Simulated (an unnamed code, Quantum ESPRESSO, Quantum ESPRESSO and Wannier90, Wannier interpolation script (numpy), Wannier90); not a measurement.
## Berry curvature and Hall response of 1 ML V on Ir(111), fcc site, 1 substrate layers

Wanted: a Wannier model of 1 ML V on Ir(111), fcc site, 1 substrate layers with spin–orbit coupling, checked against the run, and its Hall response.

Program: Quantum ESPRESSO and Wannier90. Level of theory: PBE, plane waves, spinors with spin–orbit coupling; Wannier interpolation. Results are calculated unless marked as measured.

This is a report of a sequence of runs, with most program output left out.

## 1. Starting point

The cell holds 2 atoms: 1 Ir and 1 V. Its edges and angles: a = 2.709 Å, b = 2.709 Å, c = 16.194 Å, α = 90.0°, β = 90.0°, γ = 120.0°. pseudomorphic film on the measured substrate lattice, hard-sphere layer spacings, unrelaxed, 14 A of vacuum. Vacuum lies along c.

 

## 2. Self-consistent run

Anomalous and spin Hall currents need spin–orbit coupling here, so the states are spinors from the start. The run fixes the density and the energy scale for the windows of the Wannier step. With the coupling on, the direction of the moments lowers the symmetry and decides which components may be finite.

Starting order: parallel moments, majority spin along (0.00, 0.00, 1.00).

scf.in reads:

```
&control
  calculation = 'scf', prefix = 'w', outdir = './tmp', pseudo_dir = './pseudo'
/
&system
  ibrav = 0, nat = 2, ntyp = 2
  ecutwfc = 71
  occupations = 'smearing', smearing = 'fd', degauss = 0.003675
  nbnd = 55
  noncolin = .true., lspinorb = .true.
  starting_magnetization(1) = 0.088, angle1(1) = 0.0000, angle2(1) = 0.0000
  starting_magnetization(2) = 0.173, angle1(2) = 0.0000, angle2(2) = 0.0000
/
&electrons
  conv_thr = 1e-09, mixing_beta = 0.7, mixing_mode = 'plain', electron_maxstep = 100
/
CELL_PARAMETERS angstrom
 2.70906800 0.00000000 0.00000000
 -1.35453400 2.34612100 0.00000000
 0.00000000 0.00000000 16.19412000
ATOMIC_SPECIES
 Ir 1.0 Ir.upf
 V 1.0 V.upf
ATOMIC_POSITIONS crystal
 Ir 0.00000000 0.00000000 0.43225600
 V 0.66666700 0.33333300 0.56774400
K_POINTS automatic
 12 12 1 0 0 0
```

On the command line:

```sh
$ OMP_NUM_THREADS=1 mpirun -n 2 pw.x -nk 2 -in scf.in > scf.out
```

Elapsed: 8.4 min, on 2 MPI ranks of Arm Neoverse V2, shared host; 17 min of CPU time.

Read from the output:

| Property | Result |
| --- | --- |
| Fermi energy | 2.429 eV |
| magnetization | 0, 0, 1.16 μB |
| absolute magnetization | 1.35 μB |

Spin moment in the sphere by atom:

```csv
atom,x (μB),y (μB),z (μB),size
Ir1,0.000,0.000,-0.084,0.084
V2,0.000,0.000,0.908,0.908
```

The run ends ferromagnetic; some typed moments changed sign, turned or fell under 0.15 μB.

## 3. Reference path

A path that lies mostly off the mesh serves as the test of the interpolation.

bands.in reads:

```
&control
  calculation = 'bands', prefix = 'w', outdir = './tmp', pseudo_dir = './pseudo', verbosity = 'low'
/
&system
  ibrav = 0, nat = 2, ntyp = 2
  ecutwfc = 71
  occupations = 'smearing', smearing = 'fd', degauss = 0.003675
  nbnd = 55
  noncolin = .true., lspinorb = .true.
  starting_magnetization(1) = 0.088, angle1(1) = 0.0000, angle2(1) = 0.0000
  starting_magnetization(2) = 0.173, angle1(2) = 0.0000, angle2(2) = 0.0000
/
&electrons
  conv_thr = 1e-09, mixing_beta = 0.7, mixing_mode = 'plain', electron_maxstep = 100, diago_full_acc = .true.
/
CELL_PARAMETERS angstrom
 2.70906800 0.00000000 0.00000000
 -1.35453400 2.34612100 0.00000000
 0.00000000 0.00000000 16.19412000
ATOMIC_SPECIES
 Ir 1.0 Ir.upf
 V 1.0 V.upf
ATOMIC_POSITIONS crystal
 Ir 0.00000000 0.00000000 0.43225600
 V 0.66666700 0.33333300 0.56774400
K_POINTS crystal_b
4
 0.00000000 0.00000000 0.00000000 10
 0.50000006 -0.00000008 0.00000000 10
 0.33333337 0.33333322 0.00000000 10
 0.00000000 0.00000000 0.00000000 10
```

On the command line:

```sh
$ OMP_NUM_THREADS=1 mpirun -n 2 pw.x -nk 2 -in bands.in > bands.out
```

Run time: 4.6 min. Hardware: 2 MPI ranks.

## 4. States on the Wannier mesh

This interface needs every point of a uniform mesh, without symmetry, and many empty states for the outer window.

nscf.in reads:

```
&control
  calculation = 'nscf', prefix = 'w', outdir = './tmp', pseudo_dir = './pseudo', verbosity = 'low'
/
&system
  ibrav = 0, nat = 2, ntyp = 2
  ecutwfc = 71
  occupations = 'smearing', smearing = 'fd', degauss = 0.003675
  nbnd = 176
  noncolin = .true., lspinorb = .true.
  starting_magnetization(1) = 0.088, angle1(1) = 0.0000, angle2(1) = 0.0000
  starting_magnetization(2) = 0.173, angle1(2) = 0.0000, angle2(2) = 0.0000
  nosym = .true., noinv = .true.
/
&electrons
  conv_thr = 1e-09, mixing_beta = 0.7, mixing_mode = 'plain', electron_maxstep = 100, diago_full_acc = .true.
/
CELL_PARAMETERS angstrom
 2.70906800 0.00000000 0.00000000
 -1.35453400 2.34612100 0.00000000
 0.00000000 0.00000000 16.19412000
ATOMIC_SPECIES
 Ir 1.0 Ir.upf
 V 1.0 V.upf
ATOMIC_POSITIONS crystal
 Ir 0.00000000 0.00000000 0.43225600
 V 0.66666700 0.33333300 0.56774400
K_POINTS crystal
36
 0.0000000000 0.0000000000 0.0000000000 0.02777778
 0.0000000000 0.1666666667 0.0000000000 0.02777778
 0.0000000000 0.3333333333 0.0000000000 0.02777778
 ... (the rest of the uniform mesh)
```

On the command line:

```sh
$ OMP_NUM_THREADS=1 mpirun -n 2 pw.x -nk 2 -in nscf.in > nscf.out
```

Elapsed: 24 min, on 2 MPI ranks.

## 5. The interface to Wannier90

Overlaps between neighbouring points give spreads and the position operator; the spin matrices serve the spin current.

pw2wan.in reads:

```
&inputpp
  outdir = './tmp', prefix = 'w', seedname = 'w'
  write_mmn = .true., write_amn = .true., write_spn = .true., spn_formatted = .true.
/
```

On the command line:

```sh
$ OMP_NUM_THREADS=1 mpirun -n 2 pw2wannier90.x -in pw2wan.in > pw2wannier90.out
```

It took 2.1 min on 2 MPI ranks.

## 6. Wannier90

Wannier90 first disentangles the subspace, then fixes the gauge.

w.win reads:

```
num_wann = 36
num_bands = 160
exclude_bands = 1-16
dis_win_max = 42.08
dis_froz_max = 5.43
dis_num_iter = 200
dis_conv_tol = 1e-7
dis_mix_ratio = 0.8
num_iter = 200
conv_tol = 1e-6
conv_window = 4
num_print_cycles = 50
guiding_centres = true
spinors = true
spn_formatted = true
write_u_matrices = true
begin projections
f=0.000000,0.000000,0.432256:s;p;d
f=0.666667,0.333333,0.567744:s;p;d
end projections
begin unit_cell_cart
ang
 2.70906800 0.00000000 0.00000000
 -1.35453400 2.34612100 0.00000000
 0.00000000 0.00000000 16.19412000
end unit_cell_cart
begin atoms_frac
Ir 0.00000000 0.00000000 0.43225600
V 0.66666700 0.33333300 0.56774400
end atoms_frac
mp_grid = 6 6 1
begin kpoints
 0.0000000000 0.0000000000 0.0000000000
 0.0000000000 0.1666666667 0.0000000000
 0.0000000000 0.3333333333 0.0000000000
 ... (the rest of the uniform mesh)
end kpoints
```

On the command line:

```sh
$ OMP_NUM_THREADS=1 mpirun -n 2 wannier90.x w > wannier90.out
```

Wannier90's subspace iteration was stopped at its cap, which is common practice; the check of the interpolation is the first test of the model.

Read from the output:

```
gauge-invariant spread : 28.63 Å²
diagonal spread        : 0.02374 Å²
off-diagonal spread    : 4.921 Å²
total spread           : 33.57 Å²
```

## 7. Check of the interpolation

Before any sum the model is held against the path.

w.win reads:

```
(the same file with)
geninterp = true
```

On the command line:

```sh
$ OMP_NUM_THREADS=1 postw90.x w > geninterp.out
```

Wannier model against the run's bands. The electronic bands at the labelled points (eV, zero at the Fermi level; # counts the bands kept):

```csv
point,#10,#11,#12,#13,#14,#15,#16,#17
Γ,-2.08,-1.10,-0.67,-0.50,-0.48,-0.22,-0.09,0.18
halfway,-1.28,-1.09,-0.92,-0.81,-0.65,-0.37,-0.12,0.07
M,-1.12,-0.40,0.08,0.32,0.74,1.25,1.73,1.83
halfway,-1.39,-1.11,-0.60,-0.53,0.36,0.82,1.26,1.30
K,-2.49,-0.92,-0.83,0.05,0.11,0.48,0.78,1.18
halfway,-1.32,-1.28,-0.75,-0.71,-0.18,-0.02,0.04,0.21
Γ,-2.08,-1.10,-0.67,-0.50,-0.48,-0.22,-0.09,0.18
```

The same for DFT:

```csv
point,#10,#11,#12,#13,#14,#15,#16,#17
Γ,-2.08,-1.10,-0.67,-0.50,-0.48,-0.22,-0.09,0.18
M,-1.12,-0.40,0.08,0.32,0.74,1.25,1.73,1.83
K,-2.49,-0.92,-0.83,0.05,0.11,0.48,0.78,1.18
Γ,-2.08,-1.10,-0.67,-0.50,-0.48,-0.22,-0.09,0.18
```

This step gave:

- miss along the path near the Fermi energy, r.m.s.: 0.0063 eV
- miss along the path near the Fermi energy, largest: 0.0509 eV

## 8. Hall conductivity by postw90

postw90 sums the same curvature point by point at zero temperature, here on a coarse mesh as a check of size and sign.

w.win reads:

```
(the same file with)
berry = true
berry_task = ahc
berry_kmesh = 54 54 1
fermi_energy_min = 1.4288
fermi_energy_max = 3.4288
fermi_energy_step = 0.1
```

On the command line:

```sh
$ OMP_NUM_THREADS=1 mpirun -n 2 postw90.x w > ahc.out
```

T = 0 K, mesh [54, 54, 1]. The anomalous Hall conductivity, xy by shift of the Fermi energy, zero at the Fermi energy typed for the model:

```csv
shift of the Fermi energy (eV),"anomalous Hall conductivity, xy (e²/h)"
-1.000,-3.44
-0.900,0.262
-0.800,0.619
-0.700,0.461
-0.600,-0.985
-0.500,1.71
-0.400,1.91
-0.300,1.35
-0.200,1.76
-0.100,1.64
0.000,-0.023
0.100,-0.537
0.200,0.35
0.300,0.12
0.400,-0.132
0.500,-0.077
0.600,-1.47
0.700,-1.08
0.800,-0.982
0.900,-0.956
1.000,-1.04
```

The scan is centred on the Fermi energy typed for the model. At zero temperature and on this coarse mesh it is a rough check: at zero shift it gives -0.023 against -0.192 from the script's dense sum, whose Fermi energy is moved by +17 meV.

## 9. Sums over the zone

Now the model is summed over the zone. Several meshes show the convergence; the finer ones use the symmetry of the state to skip equivalent points.

A script takes Wannier90's subspace and gauge as they are, with no iterations of its own, and reads the exact spin matrices. Pairs of states closer than 0.02 eV are damped in the spin and orbital sums (the key broadening serves the optics alone). Meshes are rounded to multiples of the Wannier mesh, and the results are averaged over the point group, which imposes its zeros and equalities. The key l_leaves_out drops the listed p shells from the orbital operator. The cell holds 16.2 Å along the normal, vacuum included. Logs give S/cm of that cell; tables and results give the sheet's conductance, and components with a current or field along the normal have no meaning. The axis is that of the majority spin, which the programs print as a positive magnetization.

berry.in reads:

```
seed = w
model = wannier90
reduce_mesh = true
fermi_energy = 2.42881
temperature = 100
threads = 2
electrons = 14
moments = -0.000 -0.000 -0.084  -0.000 0.000 0.908
meshes = 54 54 1  114 114 1  168 168 1
outer_window = -5.99 42.08
frozen_window = -5.99 5.43
l_leaves_out = 2 5  # p shells of the metals
broadening = 0.2
plane = -0.5 -0.5 -0.0  1 0 0  0 1 0
plane_points = 61
node_window = 0.2
node_mesh = 14
```

On the command line:

```sh
$ python berry.py berry.in
```

The job ended after 21 s (2 threads; peak memory 0.59 GiB; 36 s of CPU time).

The model follows the run's bands within 1.5 eV of the Fermi energy to 6.3 meV r.m.s. and 51 meV at worst, inside the 50 and 400 meV that were set as limits.

On the meshes from coarse to fine the Hall conductance at 100 K reads -2.169, -0.993 and -0.192 e²/h. The last step changes it by about 417 %, so the sum is not converged.

On the meshes from coarse to fine the spin Hall component z:xy at 100 K reads -0.345, -0.249 and -0.100 (hbar/e) e²/h. The value is small, and the last step changes it by about 0.1.

T = 100 K, mesh [168, 168, 1]. Table of anomalous Hall conductivity, xy by shift of the Fermi energy, zero at the neutral filling:

```csv
shift of the Fermi energy (eV),"anomalous Hall conductivity, xy (e²/h)"
-1.50,-1.48
-1.40,-1.83
-1.30,-0.77
-1.20,1.45
-1.10,1.22
-1.00,-0.76
-0.90,0.751
-0.80,0.757
-0.65,-0.744
-0.55,0.63
-0.45,3.40
-0.35,1.67
-0.25,1.16
-0.15,1.52
-0.05,0.658
0.00,-0.192
0.05,-1.41
0.15,-0.003
0.25,0.094
0.35,0.066
0.45,-0.294
0.55,-0.903
0.65,-1.08
0.80,-0.871
0.90,-1.25
1.00,-1.24
1.10,-1.66
1.20,-2.53
1.30,-2.05
1.40,-2.29
1.50,-3.53
```

T = 100 K, mesh [168, 168, 1]. Spin Hall conductivity, z:xy against shift of the Fermi energy, zero at the neutral filling:

```csv
shift of the Fermi energy (eV),"spin Hall conductivity, z:xy ((hbar/e) e²/h)"
-1.50,0.418
-1.40,0.099
-1.35,0.11
-1.25,0.066
-1.20,-0.224
-1.10,-0.897
-1.00,-0.301
-0.95,-0.015
-0.85,0.983
-0.75,0.559
-0.70,0.844
-0.60,0.42
-0.55,0.004
-0.45,0.061
-0.35,0.457
-0.30,0.438
-0.20,0.466
-0.10,0.353
-0.05,0.186
0.00,-0.1
0.05,-0.623
0.10,-0.533
0.20,-0.734
0.30,-0.645
0.35,-0.681
0.45,-0.258
0.55,0.024
0.60,0.299
0.70,0.185
0.75,0.099
0.85,0.013
0.95,0.203
1.00,0.327
1.10,0.771
1.20,1.36
1.25,1.02
1.35,0.34
1.40,0.176
1.50,-0.265
```

Sign(Ω) log10(1 + |Ω|/Å²), Ω along z of the filled states over k along [1.0, 0.0, 0.0] and k along [0.0, 1.0, 0.0].

Ten even steps from '0' (-1.39) to '9' (1.20), each cell a mean:
```
437654333445654432345777643234
346544433344456432345678754322
345544422213444543344579975443
555543200650224555555679887655
666664852202355666566789999987
666785734333333567776678777787
766799876443344678987667655567
566874776544444567747876554445
455697877643333356777976553323
245667877643211234677876654222
446554856643228513456657455534
546543534444325821344436344654
778544343334432112344333434467
677654400223344333444332203445
455554421522345555554432241344
344444333232235667766543322333
322332133321254577777633402333
321111123344425758736958234443
443222134455444577999887544445
655431134556665556677776655566
676543124567865555566666555555
567654233456855433456666543235
```
Columns: k along [1.0, 0.0, 0.0] from -0.5 to 0.5; rows upwards: k along [0.0, 1.0, 0.0] from -0.5 to 0.5.

## 10. Summary of results

* state: ferromagnetic
* anomalous Hall conductivity at 100 K, σ_xy: -0.192 e²/h
* anomalous Nernst conductivity at 100 K: 0.46 nA/K, in doubt
* spin Hall conductivity z:xy (spin:current,field) at 100 K: -0.1 (hbar/e) e²/h
* Wannier functions: 36, miss along the path 6.3 meV r.m.s. near the Fermi energy

In words: At 100 K the intrinsic Hall conductivity of the sheet is -0.192 e²/h (in doubt, see below). The spin Hall conductivity z:xy is -0.1 (hbar/e) e²/h. In doubt: the Hall value (not converged in the mesh; on the coarsest mesh the averaging over the point group removed a part that isn't small against it), the Nernst value (not converged in the mesh) and the spin Hall value (not converged in the mesh; on the coarsest mesh the averaging over the point group removed a part that isn't small against it). A shift of the Fermi energy by ±0.1 eV moves the largest component between -1.41 and 1.29 e²/h, so doping, disorder or another functional can change it much. The curve is so steep there that the model's miss of 6.3 meV alone stands for about 0.13 e²/h. The curvature is concentrated in small spots (up to 486 Å² on the map), which is why the sums need dense meshes. In the results only the spin Hall component with the spin along the moments is given; where spin–orbit splittings are small, it also hangs on the damping of close pairs (0.02 eV here). Only the intrinsic part is computed; wherever there are carriers, scattering adds side-jump and skew parts of either sign. The typed pattern was not held in full, so the values belong to the state that it reached, which need be neither the lowest nor the measured one. The atoms were not relaxed.

[Logs and program files are shortened in this print: banners, set-up blocks, solver, clock and traceback lines can be left out without a mark of their own.]

[Logs are printed without paths, hosts, clocks, repeated set-up lines and the standing remarks that a program may print on its own settings, such as how far it seeks lower states.]

[Hosts, paths, dates, database ids (printed as entryN), source tags and the programs' standing remarks are cut or masked in the printed files.]

[Where a cell is said to come from a database of computed structures, the database is the Materials Project.]

[Lattice constants of own cells that a recipe calls measured were typed without a cited source.]

[This study's Quantum ESPRESSO runs used version 7.5.]
